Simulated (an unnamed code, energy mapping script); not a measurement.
# CrTe in the zinc-blende structure: J from the energies of magnetic orders, part 2 of 3

Wanted: the magnetic order of CrTe in the zinc-blende structure, its couplings and an estimate of its ordering temperature, by PBE+U with a computed U.

PBE with U on Cr d by linear response, ortho-atomic projectors; plane waves, U on orthogonalised atomic orbitals unless named otherwise, collinear spin, no spin–orbit coupling.

So far. Step 4 (Parallel start in cell A (4 atoms)): The run ends ferromagnetic.

### 5. Run 2 (compensated +−; cell A, 4 atoms)

Level of this step: PBE with U = 4.5 eV on Cr d, ortho-atomic projectors (unnamed code).

This order reverses 6 of the 12 neighbours at 4.51 Å, 6 of the 6 neighbours at 6.37 Å and 12 of the 24 neighbours at 7.81 Å, counted for an average magnetic atom.

input.yaml reads:

```yaml
crystal:
  lattice:
    - [0.0, -3.18706341, -3.18706341]
    - [-3.18706341, 0.0, -3.18706341]
    - [3.18706341, 3.18706341, -6.37412682]
  atoms:
    - { symbol: Cr, position: [0.5, 0.5, 0.5], spin: 3.0 }
    - { symbol: Cr, position: [0.0, 0.0, 0.0], spin: -3.0 }
    - { symbol: Te, position: [0.125, 0.125, 0.625] }
    - { symbol: Te, position: [0.625, 0.625, 0.125] }
magnetization:
  spin_polarized: true
kpoints:
  mp_grid: { grid: [9, 9, 9] }
hamiltonian:
  xc: pbe
  hubbard:
    sites:
      - { species: Cr, l: d, u_eff: 4.5 }
      - { site: 0, l: d, u_eff: 4.5, starting_ns: [{ spin: up, occupation_matrix: cr1_major }, { spin: down, occupation_matrix: cr1_minor }] }
      - { site: 1, l: d, u_eff: 4.5, starting_ns: [{ spin: up, occupation_matrix: cr1_minor }, { spin: down, occupation_matrix: cr1_major }] }
    projectors: ortho-atomic
    occupation_matrices:
      cr1_major:
        matrix:
          - [0.977, 0.0, 0.0, 0.0, 0.0]
          - [0.0, 0.908, 0.0, 0.0, 0.0]
          - [0.0, 0.0, 0.908, 0.0, 0.0]
          - [0.0, 0.0, 0.0, 0.977, 0.0]
          - [0.0, 0.0, 0.0, 0.0, 0.908]
      cr1_minor:
        matrix:
          - [0.02, 0.0, 0.0, 0.0, 0.0]
          - [0.0, 0.05, 0.0, 0.0, 0.0]
          - [0.0, 0.0, 0.05, 0.0, 0.0]
          - [0.0, 0.0, 0.0, 0.02, 0.0]
          - [0.0, 0.0, 0.0, 0.0, 0.05]
scf:
  occupations: { method: fermi_dirac, width: 0.05 }
output:
  eigenvalues: true
```

Launch:

```console
> dft run input.yaml --threads 4 --pin off --max-ram 8192MiB --backend cpu --events-out ev --progress --plain --runs-dir out
```

Numbers of over 12 decimals in the logs are rounded to 6 here.

The program printed:

```text
[...]
Crystal: 4 atoms, lattice volume = 129.489 Å³
Basis set: ecut = 420 eV, 2503 PW (Γ)
Bands: 40, of which v1, the nominal top of the filled ones, is band 30 counted from 1 (29 counted from 0)
Symmetry: 6 space group operations
[...]
k-points: 85 of 729 (time reversal used)
[...]
Starting moments: Σ|m| = 6 μB on 2 of 4 sites
[...]
SCF iter   1: F=—  HF=-20710.872297 eV  |F-HF|=—  |Δ(HF+E_count)|=         —  Δρ=3.46e-2 (↑3.46e-2 ↓3.46e-2)  dr2=4.47e0  dr2_m=6.76e-1  M=0.000 μB ∫|m|=8.555 μB  β_m=1.00  ethr=3.10e-3  ⟨swp⟩=6.0  Hψ=13741  notcnv=0
[...]
SCF iter  13: F=-20711.487662 eV  HF=-20711.487662 eV  |F-HF|=1.47e-8  |Δ(HF+E_count)|=   3.81e-7  Δρ=2.21e-6 (↑2.21e-6 ↓2.21e-6)  dr2=2.70e-8  dr2_m=1.45e-9  M=0.000 μB ∫|m|=9.685 μB  ethr=1.67e-10  ⟨swp⟩=10.2  Hψ=11421  notcnv=0
SCF 1 converged in 13 iterations: F = -20711.487662 eV  dr2 = 2.70e-8
[...]
SCF converged after 13 iterations
Magnetization: 0.0000 μB (30.0000 up, 30.0000 down)
Absolute magnetization: 9.6920 μB (∫|ρ↑−ρ↓|, with the PAW one-centre terms)
[...]
Per-site moments (μB) at R_I (Å): [(3.990531, 1.138532), (-3.990531, 1.138532), (-0.213346, 1.138532), (0.213346, 1.138532)]
Free energy (F): -20711.487662 eV
[...]
Internal energy: -20711.456091 eV  (E = F + TS)
E sigma→0 (E₀):  -20711.471876 eV
Entropy (-TS):   -0.031571 eV (-7.893 meV/atom)
Fermi energy:    6.247232 eV
[...]
--- Specified on-site occupations, and those of the state reported ---
  electrons in the specified blocks: 9.7360 specified, 9.7111 found
[...]
--- Band table (eV; the first three rows and the last of 170) ---
  k-point 0 ↑: bands = [... 26 lower, 5.4087, 5.4087, 6.8453, 7.4727, 7.4727, 8.8407, 10.1655, 11.3142, ... 6 higher]
  k-point 1 ↑: bands = [... 26 lower, 5.4080, 5.4080, 6.7240, 7.4676, 7.4676, 8.9695, 10.1949, 11.3305, ... 6 higher]
  k-point 2 ↑: bands = [... 26 lower, 5.4060, 5.4060, 6.4523, 7.4547, 7.4547, 9.2515, 10.2876, 11.3716, ... 6 higher]
  k-point 84 ↓: bands = [... 26 lower, 4.1594, 4.7474, 5.1919, 5.5706, 5.7369, 10.2223, 10.7032, 11.0966, ... 6 higher]
Occupation matrices written to <dir>
```

It took 20 s on 4 threads of Intel Xeon at 2.70GHz, shared host; peak memory 0.92 GiB; 74 s of CPU time.

Spin moment in the sphere by atom:

| atom | spin moment in the sphere (μB) |
| --- | --- |
| Cr1 | 3.99 |
| Cr2 | -3.99 |
| Te3 | -0.21 |
| Te4 | 0.21 |

The run ends antiferromagnetic, 224.32 meV a magnetic atom above the parallel order of its cell (energies taken at zero occupation width, not the printed F).

### 6. Order 3: parallel, cell B of 4 atoms

The parallel order again, as the reference for this cell.

This run holds the same structure in another cell (c 7.807 → 6.374 Å, α 73.2 → 90.0°, β 73.2 → 90.0°, γ 60.0 → 90.0°).

input.yaml reads:

```yaml
crystal:
  lattice:
    - [0.0, -3.18706341, -3.18706341]
    - [0.0, 3.18706341, -3.18706341]
    - [6.37412682, 0.0, 0.0]
  atoms:
    - { symbol: Cr, position: [0.5, 0.5, 0.5], spin: 3.0 }
    - { symbol: Cr, position: [0.0, 0.0, 0.0], spin: 3.0 }
    - { symbol: Te, position: [0.0, 0.5, 0.75] }
    - { symbol: Te, position: [0.5, 0.0, 0.25] }
magnetization:
  spin_polarized: true
kpoints:
  mp_grid: { grid: [8, 8, 6] }
hamiltonian:
  xc: pbe
  hubbard:
    sites:
      - { species: Cr, l: d, u_eff: 4.5 }
      - { site: 0, l: d, u_eff: 4.5, starting_ns: [{ spin: up, occupation_matrix: cr1_major }, { spin: down, occupation_matrix: cr1_minor }] }
      - { site: 1, l: d, u_eff: 4.5, starting_ns: [{ spin: up, occupation_matrix: cr1_major }, { spin: down, occupation_matrix: cr1_minor }] }
    projectors: ortho-atomic
    occupation_matrices:
      cr1_major:
        matrix:
          - [0.977, 0.0, 0.0, 0.0, 0.0]
          - [0.0, 0.908, 0.0, 0.0, 0.0]
          - [0.0, 0.0, 0.908, 0.0, 0.0]
          - [0.0, 0.0, 0.0, 0.977, 0.0]
          - [0.0, 0.0, 0.0, 0.0, 0.908]
      cr1_minor:
        matrix:
          - [0.02, 0.0, 0.0, 0.0, 0.0]
          - [0.0, 0.05, 0.0, 0.0, 0.0]
          - [0.0, 0.0, 0.05, 0.0, 0.0]
          - [0.0, 0.0, 0.0, 0.02, 0.0]
          - [0.0, 0.0, 0.0, 0.0, 0.05]
scf:
  occupations: { method: fermi_dirac, width: 0.05 }
output:
  eigenvalues: true
```

The program printed:

```text
[...]
Crystal: 4 atoms, lattice volume = 129.489 Å³
Basis set: ecut = 420 eV, 2509 PW (Γ)
Bands: 40, of which v1, the nominal top of the filled ones, is band 30 counted from 1 (29 counted from 0)
Symmetry: 16 space group operations
[...]
k-points: 60 of 384 (time reversal used)
[...]
Starting moments: Σ|m| = 6 μB on 2 of 4 sites
[...]
k-point 0 ↑: bands = [... 26 lower, 3.8476, 3.8488, 3.9996, 4.1966, 4.5269, 5.4954, 5.4954, 8.1182, ... 6 higher]
  k-point 1 ↑: bands = [... 26 lower, 3.8301, 3.8588, 3.9893, 3.9907, 4.8994, 5.6720, 5.6720, 7.5179, ... 6 higher]
  k-point 2 ↑: bands = [... 26 lower, 3.7916, 3.8235, 3.8860, 3.9614, 5.5159, 6.1178, 6.1178, 6.8419, ... 6 higher]
  k-point 59 ↓: bands = [... 26 lower, 10.0995, 10.0995, 11.0450, 11.0450, 11.5296, 11.5296, 11.5915, 11.5915, ... 6 higher]
Occupation matrices written to <dir>
[key lines of the parts left out:]
SCF converged after 15 iterations
Magnetization: 8.0000 μB (34.0000 up, 26.0000 down)
Free energy (F): -20711.926428 eV
Fermi energy:    6.352569 eV
```

It took 28 s on 4 threads; peak memory 0.81 GiB; 1.7 min of CPU time.

The run ends ferromagnetic. For each magnetic atom its energy differs from the parallel run of the first cell by 1.40 meV, an error that one common reference would have brought in.

### 7. Run 4 (compensated +−; cell B, 4 atoms)

This order reverses 8 of the 12 neighbours at 4.51 Å, 0 of the 6 neighbours at 6.37 Å and 16 of the 24 neighbours at 7.81 Å, counted for an average magnetic atom.

Edit input.yaml of step 6 so:

```diff
@@ -7,3 +7,3 @@
     - { symbol: Cr, position: [0.5, 0.5, 0.5], spin: 3.0 }
-    - { symbol: Cr, position: [0.0, 0.0, 0.0], spin: 3.0 }
+    - { symbol: Cr, position: [0.0, 0.0, 0.0], spin: -3.0 }
     - { symbol: Te, position: [0.0, 0.5, 0.75] }
@@ -20,3 +20,3 @@
       - { site: 0, l: d, u_eff: 4.5, starting_ns: [{ spin: up, occupation_matrix: cr1_major }, { spin: down, occupation_matrix: cr1_minor }] }
-      - { site: 1, l: d, u_eff: 4.5, starting_ns: [{ spin: up, occupation_matrix: cr1_major }, { spin: down, occupation_matrix: cr1_minor }] }
+      - { site: 1, l: d, u_eff: 4.5, starting_ns: [{ spin: up, occupation_matrix: cr1_minor }, { spin: down, occupation_matrix: cr1_major }] }
     projectors: ortho-atomic
```

The program printed:

```text
[...]
Crystal: 4 atoms, lattice volume = 129.489 Å³
Basis set: ecut = 420 eV, 2509 PW (Γ)
Bands: 40, of which v1, the nominal top of the filled ones, is band 30 counted from 1 (29 counted from 0)
Symmetry: 8 space group operations
[...]
k-points: 60 of 384 (time reversal used)
[...]
Starting moments: Σ|m| = 6 μB on 2 of 4 sites
[...]
k-point 0 ↑: bands = [... 26 lower, 4.7820, 4.7820, 6.6708, 7.0207, 7.0207, 8.8889, 9.8301, 10.3435, ... 6 higher]
  k-point 1 ↑: bands = [... 26 lower, 4.8358, 4.8358, 6.4622, 6.9599, 6.9599, 9.2263, 9.9852, 10.4065, ... 6 higher]
  k-point 2 ↑: bands = [... 26 lower, 4.9484, 4.9484, 6.1431, 6.8325, 6.8325, 9.8344, 10.4612, 10.5689, ... 6 higher]
  k-point 59 ↓: bands = [... 26 lower, 4.1568, 4.7313, 4.7313, 4.8567, 5.3663, 10.6991, 10.6991, 11.4407, ... 6 higher]
Occupation matrices written to <dir>
[key lines of the parts left out:]
SCF converged after 14 iterations
Magnetization: -0.0001 μB (30.0000 up, 30.0000 down)
Free energy (F): -20711.341318 eV
Fermi energy:    6.266871 eV
```

Elapsed: 27 s, on 4 threads; peak memory 0.83 GiB.

The run ends antiferromagnetic, 295.55 meV a magnetic atom above the parallel order of its cell (energies taken at zero occupation width, not the printed F).

### 8. Parallel start in cell C (6 atoms)

The parallel order again, as the reference for this cell.

input.yaml reads:

```yaml
crystal:
  lattice:
    - [0.0, 3.18706341, 3.18706341]
    - [-3.18706341, 0.0, -3.18706341]
    - [-6.37412682, -6.37412682, 6.37412682]
  atoms:
    - { symbol: Cr, position: [0.0, 0.0, 0.0], spin: 3.0 }
    - { symbol: Cr, position: [0.333333333, 0.666666667, 0.666666667], spin: 3.0 }
    - { symbol: Cr, position: [0.666666667, 0.333333333, 0.333333333], spin: 3.0 }
    - { symbol: Te, position: [0.333333333, 0.666666667, 0.916666667] }
    - { symbol: Te, position: [0.666666667, 0.333333333, 0.583333333] }
    - { symbol: Te, position: [0.0, 0.0, 0.25] }
magnetization:
  spin_polarized: true
kpoints:
  mp_grid: { grid: [9, 9, 4] }
hamiltonian:
  xc: pbe
  hubbard:
    sites:
      - { species: Cr, l: d, u_eff: 4.5 }
      - { site: 0, l: d, u_eff: 4.5, starting_ns: [{ spin: up, occupation_matrix: cr1_major }, { spin: down, occupation_matrix: cr1_minor }] }
      - { site: 1, l: d, u_eff: 4.5, starting_ns: [{ spin: up, occupation_matrix: cr1_major }, { spin: down, occupation_matrix: cr1_minor }] }
      - { site: 2, l: d, u_eff: 4.5, starting_ns: [{ spin: up, occupation_matrix: cr1_major }, { spin: down, occupation_matrix: cr1_minor }] }
    projectors: ortho-atomic
    occupation_matrices:
      cr1_major:
        matrix:
          - [0.977, 0.0, 0.0, 0.0, 0.0]
          - [0.0, 0.908, 0.0, 0.0, 0.0]
          - [0.0, 0.0, 0.908, 0.0, 0.0]
          - [0.0, 0.0, 0.0, 0.977, 0.0]
          - [0.0, 0.0, 0.0, 0.0, 0.908]
      cr1_minor:
        matrix:
          - [0.02, 0.0, 0.0, 0.0, 0.0]
          - [0.0, 0.05, 0.0, 0.0, 0.0]
          - [0.0, 0.0, 0.05, 0.0, 0.0]
          - [0.0, 0.0, 0.0, 0.02, 0.0]
          - [0.0, 0.0, 0.0, 0.0, 0.05]
scf:
  occupations: { method: fermi_dirac, width: 0.05 }
output:
  eigenvalues: true
```

The program printed:

```text
[...]
Crystal: 6 atoms, lattice volume = 194.233 Å³
Basis set: ecut = 420 eV, 3787 PW (Γ)
Bands: 60, of which v1, the nominal top of the filled ones, is band 45 counted from 1 (44 counted from 0)
Symmetry: 18 space group operations
[...]
k-points: 43 of 324 (time reversal used)
[...]
Starting moments: Σ|m| = 9 μB on 3 of 6 sites
[...]
k-point 0 ↑: bands = [... 41 lower, 3.9219, 3.9219, 3.9219, 3.9219, 5.1598, 5.1598, 7.2469, 7.2470, ... 11 higher]
  k-point 1 ↑: bands = [... 41 lower, 3.8667, 3.8667, 3.9846, 3.9846, 4.6767, 5.8542, 7.0477, 7.0477, ... 11 higher]
  k-point 2 ↑: bands = [... 41 lower, 3.8423, 3.8423, 4.0127, 4.0127, 4.4998, 6.6646, 6.6646, 6.9740, ... 11 higher]
  k-point 42 ↓: bands = [... 41 lower, 10.2566, 11.0104, 11.0104, 11.0104, 11.3018, 11.3018, 11.3018, 11.8514, ... 11 higher]
Occupation matrices written to <dir>
[key lines of the parts left out:]
SCF converged after 16 iterations
Magnetization: 12.0000 μB (51.0000 up, 39.0000 down)
Free energy (F): -31067.892954 eV
Fermi energy:    6.353316 eV
```

The job ended after 48 s (4 threads; peak memory 1.1 GiB; 2.9 min of CPU time).

The run ends ferromagnetic. For each magnetic atom its energy differs from the parallel run of the first cell by -0.16 meV, an error that one common reference would have brought in.

### 9. Run 6 (uncompensated ++−; cell C, 6 atoms)

This order reverses 4 of the 12 neighbours at 4.51 Å, 4 of the 6 neighbours at 6.37 Å and 12 of the 24 neighbours at 7.81 Å, counted for an average magnetic atom.

Edit input.yaml of step 8 so:

```diff
@@ -8,3 +8,3 @@
     - { symbol: Cr, position: [0.333333333, 0.666666667, 0.666666667], spin: 3.0 }
-    - { symbol: Cr, position: [0.666666667, 0.333333333, 0.333333333], spin: 3.0 }
+    - { symbol: Cr, position: [0.666666667, 0.333333333, 0.333333333], spin: -3.0 }
     - { symbol: Te, position: [0.333333333, 0.666666667, 0.916666667] }
@@ -23,3 +23,3 @@
       - { site: 1, l: d, u_eff: 4.5, starting_ns: [{ spin: up, occupation_matrix: cr1_major }, { spin: down, occupation_matrix: cr1_minor }] }
-      - { site: 2, l: d, u_eff: 4.5, starting_ns: [{ spin: up, occupation_matrix: cr1_major }, { spin: down, occupation_matrix: cr1_minor }] }
+      - { site: 2, l: d, u_eff: 4.5, starting_ns: [{ spin: up, occupation_matrix: cr1_minor }, { spin: down, occupation_matrix: cr1_major }] }
     projectors: ortho-atomic
```

The program printed:

```text
[...]
Crystal: 6 atoms, lattice volume = 194.233 Å³
Basis set: ecut = 420 eV, 3787 PW (Γ)
Bands: 60, of which v1, the nominal top of the filled ones, is band 45 counted from 1 (44 counted from 0)
Symmetry: 6 space group operations
[...]
k-points: 43 of 324 (time reversal used)
[...]
Starting moments: Σ|m| = 9 μB on 3 of 6 sites
[...]
k-point 0 ↑: bands = [... 41 lower, 5.2331, 5.4647, 5.4647, 7.1701, 7.1701, 7.3763, 7.7505, 7.7505, ... 11 higher]
  k-point 1 ↑: bands = [... 41 lower, 5.4085, 5.4644, 5.4644, 7.0883, 7.1791, 7.1791, 7.7377, 7.7377, ... 11 higher]
  k-point 2 ↑: bands = [... 41 lower, 5.4641, 5.4641, 5.6158, 6.8072, 7.1886, 7.1886, 7.7245, 7.7245, ... 11 higher]
  k-point 42 ↓: bands = [... 41 lower, 5.3310, 5.5041, 5.6270, 10.2704, 10.4634, 10.6642, 10.9581, 11.1515, ... 11 higher]
Occupation matrices written to <dir>
[key lines of the parts left out:]
SCF converged after 16 iterations
Magnetization: 3.9066 μB (46.9533 up, 43.0467 down)
Free energy (F): -31067.475543 eV
Fermi energy:    6.312505 eV
```

Elapsed: 48 s, on 4 threads; peak memory 1.2 GiB; 3 min of CPU time.

The run ends ferrimagnetic, 142.11 meV a magnetic atom above the parallel order of its cell (energies taken at zero occupation width, not the printed F).

### 10. Parallel start in cell D (6 atoms)

A new cell needs its own zero of energy.

This run holds the same structure in another cell (b 4.507 → 6.374 Å, c 11.040 → 7.807 Å, α 90.0 → 114.1°, β 90.0 → 106.8°, γ 120.0 → 90.0°).

input.yaml reads:

```yaml
crystal:
  lattice:
    - [0.0, -3.18706341, -3.18706341]
    - [-6.37412682, 0.0, 0.0]
    - [3.18706341, 6.37412682, -3.18706341]
  atoms:
    - { symbol: Cr, position: [0.666666667, 0.666666667, 0.333333333], spin: 3.0 }
    - { symbol: Cr, position: [0.333333333, 0.333333333, 0.666666667], spin: 3.0 }
    - { symbol: Cr, position: [0.0, 0.0, 0.0], spin: 3.0 }
    - { symbol: Te, position: [0.166666667, 0.416666667, 0.333333333] }
    - { symbol: Te, position: [0.833333333, 0.083333333, 0.666666667] }
    - { symbol: Te, position: [0.5, 0.75, 0.0] }
magnetization:
  spin_polarized: true
kpoints:
  mp_grid: { grid: [9, 9, 9] }
hamiltonian:
  xc: pbe
  hubbard:
    sites:
      - { species: Cr, l: d, u_eff: 4.5 }
      - { site: 0, l: d, u_eff: 4.5, starting_ns: [{ spin: up, occupation_matrix: cr1_major }, { spin: down, occupation_matrix: cr1_minor }] }
      - { site: 1, l: d, u_eff: 4.5, starting_ns: [{ spin: up, occupation_matrix: cr1_major }, { spin: down, occupation_matrix: cr1_minor }] }
      - { site: 2, l: d, u_eff: 4.5, starting_ns: [{ spin: up, occupation_matrix: cr1_major }, { spin: down, occupation_matrix: cr1_minor }] }
    projectors: ortho-atomic
    occupation_matrices:
      cr1_major:
        matrix:
          - [0.977, 0.0, 0.0, 0.0, 0.0]
          - [0.0, 0.908, 0.0, 0.0, 0.0]
          - [0.0, 0.0, 0.908, 0.0, 0.0]
          - [0.0, 0.0, 0.0, 0.977, 0.0]
          - [0.0, 0.0, 0.0, 0.0, 0.908]
      cr1_minor:
        matrix:
          - [0.02, 0.0, 0.0, 0.0, 0.0]
          - [0.0, 0.05, 0.0, 0.0, 0.0]
          - [0.0, 0.0, 0.05, 0.0, 0.0]
          - [0.0, 0.0, 0.0, 0.02, 0.0]
          - [0.0, 0.0, 0.0, 0.0, 0.05]
scf:
  occupations: { method: fermi_dirac, width: 0.05 }
output:
  eigenvalues: true
```

The program printed:

```text
[...]
Crystal: 6 atoms, lattice volume = 194.233 Å³
Basis set: ecut = 420 eV, 3795 PW (Γ)
Bands: 60, of which v1, the nominal top of the filled ones, is band 45 counted from 1 (44 counted from 0)
Symmetry: 12 space group operations
[...]
k-points: 125 of 729 (time reversal used)
[...]
Starting moments: Σ|m| = 9 μB on 3 of 6 sites
[...]
k-point 0 ↑: bands = [... 41 lower, 3.9600, 3.9600, 3.9686, 3.9686, 4.8420, 4.8420, 5.1085, 5.1085, ... 11 higher]
  k-point 1 ↑: bands = [... 41 lower, 3.9260, 3.9291, 3.9983, 4.0411, 4.6704, 4.9446, 5.1538, 5.2447, ... 11 higher]
  k-point 2 ↑: bands = [... 41 lower, 3.8869, 4.0123, 4.0493, 4.0750, 4.5099, 5.0941, 5.2614, 5.5267, ... 11 higher]
  k-point 124 ↓: bands = [... 41 lower, 10.2247, 10.9818, 10.9818, 11.3109, 11.3109, 11.3228, 11.3231, 11.8741, ... 11 higher]
Occupation matrices written to <dir>
[key lines of the parts left out:]
SCF converged after 16 iterations
Magnetization: 12.0000 μB (51.0000 up, 39.0000 down)
Free energy (F): -31067.891712 eV
Fermi energy:    6.362514 eV
```

Run time: 2.3 min. Hardware: 4 threads; peak memory 2.3 GiB; 8.7 min of CPU time.

The run ends ferromagnetic. For each magnetic atom its energy differs from the parallel run of the first cell by 0.39 meV, an error that one common reference would have brought in.

(Continued in part 3 of 3.)

[Logs and program files are shortened in this print: banners, set-up blocks, solver, clock and traceback lines can be left out without a mark of their own.]

[Logs are printed without paths, hosts, clocks, repeated set-up lines and the standing remarks that a program may print on its own settings, such as how far it seeks lower states.]

[Hosts, paths, dates, database ids (printed as entryN), source tags and the programs' standing remarks are cut or masked in the printed files.]

[Where a cell is said to come from a database of computed structures, the database is the Materials Project.]
